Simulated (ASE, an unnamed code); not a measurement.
# SnO2(001) slab (96 atoms) in motion, part 3 of 3

How do the atoms of SnO2(001) slab (96 atoms) move, and what local order do they keep?

unnamed code; Kohn-Sham DFT, PBEsol, PAW (set soft_2), plane waves.

The cell: 32 Sn and 64 O. Only the Γ point is sampled, in a cell whose shortest periodic width is 9 Å.

So far. Step 3 (Dynamics at 600 K): Over the second half of 80 fs the temperature averages 535 K, rising from about 465 to 557 K (means over the first and last quarter of that half). The conserved energy stays within 0.039 meV/atom, peak to peak. From first frame to last Sn has the largest mean square displacement, 0.036 Å² at the end; the farthest move is 0.52 Å. The run spans 0.08 ps, too short for its means to be equilibrium values.

## (5) Single point at the last frame

The last frame is solved once more, with the analyses that the dynamics left out.

input.yaml

```yaml
crystal:
  lattice:
    - [9.474, 0.0, 0.0]
    - [0.0, 9.474, 0.0]
    - [0.0, 0.0, 23.151]
  atoms:
    - { symbol: Sn, position: [0.99797, 0.00175, 0.25974] }
    - { symbol: Sn, position: [0.25095, 0.25062, 0.32914] }
    - { symbol: O, position: [0.15302, 0.15437, 0.25937] }
    - { symbol: O, position: [0.34694, 0.34778, 0.25783] }
    [... 86 atom lines left out ...]
    - { symbol: Sn, position: [0.49151, 0.50752, 0.68743] }
    - { symbol: Sn, position: [0.72401, 0.75593, 0.7318] }
    - { symbol: O, position: [0.64826, 0.64774, 0.66691] }
    - { symbol: O, position: [0.84657, 0.8602, 0.67953] }
    - { symbol: O, position: [0.58187, 0.89556, 0.75259] }
    - { symbol: O, position: [0.88059, 0.61634, 0.74578] }
kpoints:
  mp_grid: { grid: [1, 1, 1] }
hamiltonian:
  xc: pbesol
scf:
  occupations: { method: gaussian, width: 0.025 }
output:
  forces: true
  populations: true
  dos:
    method: { smearing: { sigma: 0.15 } }
    de: 0.1
    projected: { site_lists: { O: [O], Sn: [Sn] } }
  eigenvalues: true
  write_density: true
  write_potential: true
  volumetric_format: npy
  elf: true
```

Launch:

```bash
dft run input.yaml --threads 4 --pin off --max-ram 8192MiB --backend cpu --events-out ev --progress --plain --runs-dir out
```

Numbers of over 12 decimals in the logs are rounded to 6 here.

The program printed:

```text
[...]
Crystal: 96 atoms, lattice volume = 2077.957 Å³
Basis set: ecut = 420 eV, 40605 PW (Γ), exchange–correlation on 128×128×320 points (8 copies of the dense FFT grid, shifted against one another)
Bands: 512, of which v1, the nominal top of the filled ones, is band 416 counted from 1 (415 counted from 0)
Symmetry: 1 space group operations
[...]
k-points: 1
[...]
SCF iter   1: F=—  HF=-226259.000479 eV  |F-HF|=—  |Δ(HF+E_count)|=         —  Δρ=1.68e-2  dr2=8.12e0  ethr=1.77e-3  ⟨swp⟩=7.0  Hψ=2353  notcnv=0  defer=69
[...]
SCF iter  23: F=-226258.077230 eV  HF=-226258.077230 eV  |F-HF|=1.03e-8  |Δ(HF+E_count)|=   5.79e-9  Δρ=1.22e-6  dr2=3.60e-8  ethr=1.20e-11  ⟨swp⟩=8.0  Hψ=3375  notcnv=0
SCF 1 converged in 23 iterations: F = -226258.077230 eV  dr2 = 3.60e-8
[...]
WARN: The output density's exchange-correlation potential varies sharply where the density is thin. Do not read a vacuum level from v_tot or v_xc, or from such a field of the output density. On a cell that repeats whose density bears no net charge and no dipole along the vacuum's axis use v_es (v_loc + v_h of the components); [...]
SCF converged after 23 iterations
Free energy (F): -226258.077230 eV
[...]
Internal energy: -226258.046400 eV  (E = F + TS)
E sigma→0 (E₀):  -226258.061815 eV
Entropy (-TS):   -0.030829 eV (-0.321 meV/atom)
Fermi energy:    2.554710 eV
[...]
--- Forces (eV/Å), atoms counted from 1 ---
  atom   1  Sn     0.03911049     0.09373820     1.90066133
  atom   2  Sn    -0.01760445     0.26651647    -1.73189928
  atom   3  O     -0.97100579    -1.08932911    -1.15407997
  atom   4  O      1.19646778     1.24332347    -1.01318757
  atom   5  O      0.11600778    -0.04061081     0.12808079
  atom   6  O     -0.17670231     0.13941553    -0.34089382
  atom   7  Sn    -0.47782438    -0.34282305     0.35942489
  atom   8  Sn    -0.02558810     1.24258035    -1.08768211
  atom   9  O     -0.26084611    -0.57084141     0.21376688
  atom  10  O     -0.03568282     0.12548129     0.25292939
  atom  11  O      0.09175781     0.14754716    -0.63205593
  atom  12  O     -0.22599331    -0.39862957    -0.86569694
  atom  13  Sn     0.36496492     0.17182283     0.05502862
  atom  14  Sn     0.71453850    -0.08815263     1.07072652
[...]
atom  95  O      0.41592413    -0.79893411     0.67899226
  atom  96  O     -0.25446901     0.12401537     0.90844436
  max |Σ_I F_I| component: 2.14e-4 eV/Å
--- Band table (eV) ---
[...]
--- Löwdin populations: 96 sites ---
  site symbol       q [e]
     0     Sn     12.3972
     1     Sn     12.2944
     2      O      6.7199
[...]
95      O      6.7915
  spilling = 0.005391 (of n_electrons = 832.000000)
```

Elapsed: 52 s, on 4 threads of Intel Xeon Platinum 8559C (Emerald Rapids), shared host; peak memory 3 GiB.

The program notes that the exchange-correlation potential is rough where the density is thin.

The run gave:

```yaml
free_energy: -226258.0772 eV
free_energy_per_atom: -2356.8550 eV/atom
scf_cycles: 23
r_m_s_force_component: 0.9055 eV/Å
longest_force: 4.361 eV/Å
fermi_energy: 2.555 eV
levels_partly_filled_by_over_2_per_cent: 3
spilling_of_the_projection: 0.005391
```

Neighbours are counted within 2.73 Å (O-Sn), the cutoffs taken from the dynamics.

Length of the force by element and coordination:

```
element  coordination  atoms  mean length of the force (eV/Å)  spread  least  most
      O           all     64                             1.11   0.628  0.077  2.42
      O             2     16                             1.64   0.614  0.514  2.40
      O             3     48                            0.935   0.525  0.077  2.42
     Sn           all     32                             1.85   0.832  0.407  4.36
     Sn             4      8                             2.22   0.537   1.50  3.37
     Sn             6     24                             1.73   0.875  0.407  4.36
```

Löwdin charges by element and coordination (they lack the spilled electrons, 0.047 e an atom on average):

```csv
element,coordination,atoms,mean charge (e),spread,least,most
O,all,64,-0.771,0.0212,-0.793,-0.706
O,2,16,-0.744,0.0253,-0.791,-0.706
O,3,48,-0.780,0.0082,-0.793,-0.756
Sn,all,32,1.68,0.0442,1.56,1.74
Sn,4,8,1.64,0.0636,1.56,1.74
Sn,6,24,1.70,0.0209,1.66,1.72
```

Density of states as counts of states in windows of 1 eV (from the Fermi level), total and the larger projections:

```
from (eV)  to (eV)  total   O p  Sn p  Sn s   O s
      -18      -17   29.7   0.4   4.9   2.3  19.3
      -17      -16   38.3   0.4   5.3   1.2  27.4
      -16      -15   45.0   0.4   3.2   0.9  34.1
      -15      -14    1.2   0.0   0.0   0.1   0.9
      -14       -9    0.0   0.0   0.0   0.0   0.0
       -9       -8    5.5   3.1   0.1   2.2   0.1
       -8       -7   13.1   7.4   0.6   4.6   0.4
       -7       -6   35.4  20.4   1.4  10.8   2.3
       -6       -5   19.0  12.8   3.1   2.0   0.8
       -5       -4   32.9  24.7   6.4   0.7   0.6
       -4       -3   55.9  43.9   8.5   0.9   1.6
       -3       -2   61.6  52.4   5.5   0.6   1.6
       -2       -1   79.0  75.0   1.3   0.4   0.5
       -1        0   79.6  76.5   1.0   0.6   0.4
        0        1    7.9   4.1   1.2   2.0   0.5
        1        2    6.0   2.4   1.6   1.7   0.2
        2        3    6.0   2.2   1.4   1.8   0.5
        3        4    5.7   2.1   0.8   2.1   0.7
        4        5   23.6   7.0   5.3   8.1   2.4
```

Between -23 and -18 eV lie 334 more states.

The levels nearest the highest filled one (over half full), pooled over k-points and spins:

```csv
level less the highest filled one (eV),occupation
-0.264,2
-0.218,2
-0.147,2
-0.0868,2
-0.0119,1.81
0,1.47
0.0174,0.721
0.516,0
0.738,0
1.66,0
1.67,0
1.79,0
```

Planar average of the electrostatic potential energy along the normal, with the Fermi level as zero, after a running mean with a triangular window 4 Å wide at its base:

```csv
height (Å),potential energy (eV)
0.0,5.95
0.7,5.92
1.3,5.90
2.0,5.88
2.6,5.85
3.3,5.69
3.9,5.16
4.6,3.75
5.2,2.17
5.9,0.13
6.5,-0.90
7.2,-1.55
8.0,-1.69
8.5,-1.67
9.3,-1.78
9.8,-1.67
10.6,-1.79
11.1,-1.85
11.9,-1.89
12.4,-1.95
13.2,-1.66
13.7,-1.56
14.5,-1.51
15.0,-1.60
15.8,-2.02
16.5,-1.82
17.1,-1.09
17.8,0.93
18.4,2.93
19.1,4.84
19.7,5.73
20.4,6.01
21.0,6.01
21.7,5.99
22.3,5.97
23.0,5.95
```

Electrostatic potential energy in the ca plane at fractional y = 0.002, with atoms of Sn within 0.2 Å of it. With pseudopotentials it is smooth inside the atoms' cores, unlike the true potential.

Ten even steps from '0' (-14 eV) to '9' (19 eV), each cell a mean:
```
66666666666653049921453069702553079812555206
66666666666654201103554101014554102104555410
66666666666665432245666532345665421245666653
66666666666666655566666665666666655566666666
66666666666666666677777766667776666666777776
66666666666667777777777777777777666667777777
66666666666666777777777777777777666667777777
66666666666666666666777666666666666666677766
66666666666666554456666654556666554556666655
66666666666665310024565310135665300035555520
66666666666654016502553025203553036303565204
66666666666653079931452189902552099812565129
66666666666653059811452079802553079702565129
66666666666654201003554102004554101014565301
66666666666665432245665421245665432345666542
66666666666666655566666655566666655566676665
66666666666666666677777666666676666666777766
66666666666667777777777777666777766666777777
66666666666667777777777766666777766666777776
66666666666666666666776666666676666666777666
66666666666666554556666544456666654556666654
66666666666665310024565300025565410135666410
66666666666654016402553037403554015203555205
66666666666653069931452189912552089812565129
```
Columns run along c (16.0 Å, from fractional 0.00 to 0.69 of the cell; values clipped at the 3rd and 97th percentile), rows up along a (9.5 Å). Atoms in or near the plane, at fractional coordinates: Sn at (0.26, 0.00), Sn at (0.40, 0.00), Sn at (0.54, 0.99), Sn at (0.69, 0.01), Sn at (0.26, 0.50), Sn at (0.40, 0.50), Sn at (0.54, 0.50), Sn at (0.69, 0.50).

ELF in the ca plane at fractional y = 0.002, with atoms of Sn within 0.2 Å of it. It is the smooth field of the valence electrons, not physical close to the nuclei.

Values, 13 rows by 16 columns, each cell a mean:
```
0.33 0.13 0.19 0.30 0.14 0.16 0.26 0.16 0.11 0.27 0.25 0.13 0.17 0.08 0.02 0.00
0.17 0.20 0.23 0.50 0.13 0.17 0.43 0.14 0.15 0.44 0.34 0.13 0.15 0.35 0.14 0.01
0.03 0.07 0.06 0.13 0.04 0.04 0.11 0.05 0.08 0.12 0.09 0.06 0.07 0.24 0.09 0.01
0.02 0.05 0.03 0.07 0.03 0.02 0.05 0.03 0.03 0.15 0.10 0.02 0.03 0.04 0.01 0.00
0.15 0.19 0.18 0.43 0.11 0.11 0.40 0.12 0.11 0.56 0.44 0.10 0.19 0.39 0.09 0.00
0.34 0.19 0.22 0.36 0.16 0.18 0.36 0.18 0.15 0.40 0.34 0.16 0.23 0.38 0.09 0.00
0.38 0.05 0.14 0.16 0.07 0.11 0.15 0.12 0.07 0.16 0.16 0.03 0.14 0.07 0.01 0.00
0.28 0.22 0.24 0.47 0.17 0.18 0.46 0.20 0.18 0.44 0.31 0.17 0.23 0.40 0.11 0.00
0.08 0.14 0.13 0.34 0.09 0.08 0.28 0.09 0.08 0.29 0.16 0.10 0.14 0.33 0.09 0.00
0.01 0.03 0.02 0.03 0.02 0.02 0.03 0.02 0.02 0.03 0.02 0.03 0.03 0.04 0.01 0.00
0.05 0.11 0.08 0.20 0.06 0.06 0.23 0.07 0.05 0.25 0.11 0.07 0.19 0.42 0.11 0.00
0.22 0.23 0.23 0.48 0.17 0.18 0.48 0.19 0.16 0.50 0.28 0.18 0.28 0.55 0.18 0.01
0.35 0.09 0.16 0.20 0.09 0.12 0.19 0.15 0.09 0.20 0.17 0.06 0.16 0.14 0.03 0.00
```
Columns run along c (16.0 Å, from fractional 0.19 to 0.88 of the cell), rows up along a (9.5 Å). Atoms in or near the plane, at fractional coordinates: Sn at (0.26, 0.00), Sn at (0.40, 0.00), Sn at (0.54, 0.99), Sn at (0.69, 0.01), Sn at (0.26, 0.50), Sn at (0.40, 0.50), Sn at (0.54, 0.50), Sn at (0.69, 0.50).

Mean Löwdin charges: O -0.77, Sn +1.68 e (they miss 0.54 % of the electrons, so they add up to more than the cell's charge). Within 0.4 eV of the Fermi level the largest share is O p (91 % of the projected weight). The potential slopes across the vacuum by 0.032 eV/Å: the slab bears a dipole, and with periodic images along the normal there is no flat vacuum level to read.

Local excerpt of 13 atoms (numbers count through the whole input) about Sn91, which bears the longest force among the free atoms; x, y, z are measured from there.

| atom | x | y | z | distance (Å) | bonds | Löwdin charge (e) | Fx | Fy | Fz (eV/Å) |
| --- | --- | --- | --- | --- | --- | --- | --- | --- | --- |
| Sn91 | 0.00 | 0.00 | 0.00 | 0.00 | 6 | 1.71 | 0.14 | 0.24 | -4.35 |
| O71 | 1.02 | -0.73 | 1.49 | 1.95 | 2 | -0.78 | 0.01 | -0.04 | 1.69 |
| O48 | -1.09 | 0.87 | 1.37 | 1.96 | 2 | -0.78 | -0.32 | 0.39 | 1.66 |
| O22 | -1.35 | -1.45 | -0.40 | 2.02 | 3 | -0.78 | 0.07 | 0.03 | 0.02 |
| O93 | 1.49 | 1.33 | -0.48 | 2.05 | 3 | -0.77 | -0.33 | 0.37 | 0.29 |
| O42 | -0.92 | 0.93 | -1.77 | 2.20 | 3 | -0.78 | 0.23 | -0.52 | -0.76 |
| O65 | 1.02 | -0.93 | -1.80 | 2.27 | 3 | -0.76 | -0.09 | -0.42 | -0.36 |
| Sn68 | 2.35 | -2.07 | 1.18 | 3.34 | 4 | 1.68 | 1.79 | -2.85 | -0.22 |
| Sn92 | 2.20 | 2.35 | 1.03 | 3.38 | 4 | 1.71 | 0.90 | -0.74 | 0.94 |
| Sn85 | 0.09 | 0.00 | -3.39 | 3.39 | 6 | 1.66 | -0.58 | -0.97 | -0.15 |
| Sn20 | -2.15 | -2.37 | 1.14 | 3.39 | 4 | 1.66 | -1.83 | 0.00 | -0.44 |
| Sn44 | -2.38 | 2.26 | 1.09 | 3.46 | 4 | 1.74 | 1.30 | 1.33 | -0.26 |
| O69 | 1.42 | -3.17 | -0.20 | 3.48 | 3 | -0.77 | -0.07 | -0.29 | -0.59 |

The column of bonds counts only the pairs O-Sn within 2.73 Å; other neighbours, such as metal atoms beside each other in a compound, aren't counted, and periodic images can show an atom twice.

## (6) What came out

```yaml
mean_temperature_second_half: 535.2 K
temperature_swing_second_half: 44.36 K
slope_of_the_conserved_energy_against_time_by_least_squares: 0.0232 meV/atom/ps
free_energy_per_atom: -2356.8550 eV/atom
r_m_s_force_component: 0.9055 eV/Å
wall_time_of_the_3_dft_runs: 21 min
```

What this shows: Over the second half of 80 fs the temperature averages 535 K, rising from about 465 to 557 K (means over the first and last quarter of that half). The conserved energy stays within 0.039 meV/atom, peak to peak. The run spans 0.08 ps, too short for its means to be equilibrium values. With the cutoffs above, 75 % of O atoms have 3 and 75 % of Sn atoms have 6 bonded neighbours. 3 levels are partly filled by over 2 % (at Γ alone), and the list of levels jumps by 0.92 eV between +0.74 and +1.66 eV: the Fermi level sits among few, sparse states, as at a band edge, among defect levels or in a metal whose levels bunch into shells on a coarse mesh.

**Limits.** The slab bears a dipole and has periodic images along its normal, so a spurious field crosses the vacuum.

[Logs are printed without paths, hosts, clocks, repeated set-up lines and the standing remarks that a program may print on its own settings, such as how far it seeks lower states.]

[Hosts, paths, dates, database ids (printed as entryN), source tags and the programs' standing remarks are cut or masked in the printed files.]
